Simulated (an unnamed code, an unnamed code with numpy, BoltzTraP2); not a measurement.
# NaLuSe2 (invented, CuAu-ordered zincblende type): Seebeck coefficient, 600 K against p-type doping, fitted and tested on a withheld row

System: NaLuSe2 (invented, CuAu-ordered zincblende type), 1 Na, 1 Lu and 2 Se in the cell, space group P-4m2. Cell as run: a = 4.315, b = 4.315, c = 6.851 Å, angles 90.0, 90.0, 90.0°, 4 atoms. From the study “NaLuSe2 (invented, CuAu-ordered zincblende type): band edges, effective masses and transport”.

Method: DFT PBEsol, scalar-relativistic, plane waves, PAW (unnamed code). Settings shared by all rows: cutoff 420 eV. At 300 K and 1e18 cm⁻³ the electrons give a Lorenz number of 2.63e-8 V²/K², against 1.86e-8 for one parabolic band: non-parabolic or further bands raise it, and so does an edge that the interpolation resolves poorly, so the value is rough. The order of the valleys is fragile: by their volume potentials in PBEsol the M valley drops below the Γ valley at a volume change of about -3.7 %. Semilocal functionals usually give gaps that are too small, and light masses that are too light along with them. Spin–orbit coupling is left out, which can shift and split bands of the heavier elements.

Boltzmann transport in rigid bands with a constant relaxation time, without phonon drag. Mean of the diagonal.

Computed values, one withheld:

```csv
p-type doping (cm⁻³),"Seebeck coefficient, 600 K (μV/K)"
1.000e17,987.2
1.000e18,788.7
3.000e18,694.1
1.000e19,590.3
3.000e19,?
1.000e20,392.1
3.000e20,297.8
1.000e21,195.2
```

What Seebeck coefficient, 600 K should the row at p-type doping = 3.000e19 cm⁻³ hold? Fit a suitable law to the other rows.

**Law.** For a non-degenerate semiconductor the Seebeck coefficient moves by (k/e) ln 10 = 198 μV/K for each decade of carriers, a straight line in log10 n. Only rows with |S| over 200 μV/K (a picked bound, near the onset of degeneracy) and past any maximum of |S| are used. In symbols, S = c0 + c1 log10 n, with Seebeck coefficient, 600 K in μV/K.

**Fit.** Least squares on 6 rows: the means are 18.8257 for log10 n and 625.033 for the value; the sums about the means are Sxx = 8.27271 and Sxy = -1640.38. So c1 = Sxy/Sxx = -198.288 and c0 = 625.033 − c1 × 18.8257 = 4357.94.

```csv
p-type doping (cm⁻³),log10 n,computed,fit,computed − fit
1.000e17,17,987.2,987.04,0.16
1.000e18,18,788.7,788.76,-0.06
3.000e18,18.477,694.1,694.17,-0.07
1.000e19,19,590.3,590.47,-0.17
1.000e20,20,392.1,392.18,-0.08
3.000e20,20.477,297.8,297.60,0.20
```

The slope is -198 μV/K a decade, 100 % of the non-degenerate 198.

**Prediction.** At p-type doping = 3.000e19 cm⁻³, log10 n = 19.477, so the law predicts 495.88 μV/K. The computed value is 495.7 μV/K, 0.18 below the prediction (under 0.1 % of it). The row lies between fitted rows, so this is an interpolation. The miss is 1.4 times the rms residual of the fit, 0.13.

Wall times in the study that this comes from, which may hold more runs than are used here (unnamed code, PBEsol, NaLuSe2, 4 atoms, cutoff 420 eV), all on 2 threads of Arm Neoverse V1, shared host:

| run | k-mesh | dense mesh | runs | wall time |
| --- | --- | --- | --- | --- |
| SCF | 4×4×4 | – | 1 | 8.8 s |
| cell relaxation | 4×4×4 | – | 1 | 45 s |
| cell relaxation | 6×6×4 | – | 2 | 28 to 83 s each |
| SCF | 6×6×4 | – | 1 | 12 s |
| SCF, dense-mesh levels and bands, from a saved state | 6×6×4 | 14×14×8 | 1 | 90 s |
| SCF and states at listed k-points, from a saved state | 6×6×4 | – | 1 | 87 s |

[Launcher and loader lines and one remark on files are left out of these logs.]

[Logs are printed without paths, hosts, clocks, repeated set-up lines and the standing remarks that a program may print on its own settings, such as how far it seeks lower states.]

[Hosts, paths, dates, database ids (printed as entryN), source tags and the programs' standing remarks are cut or masked in the printed files.]
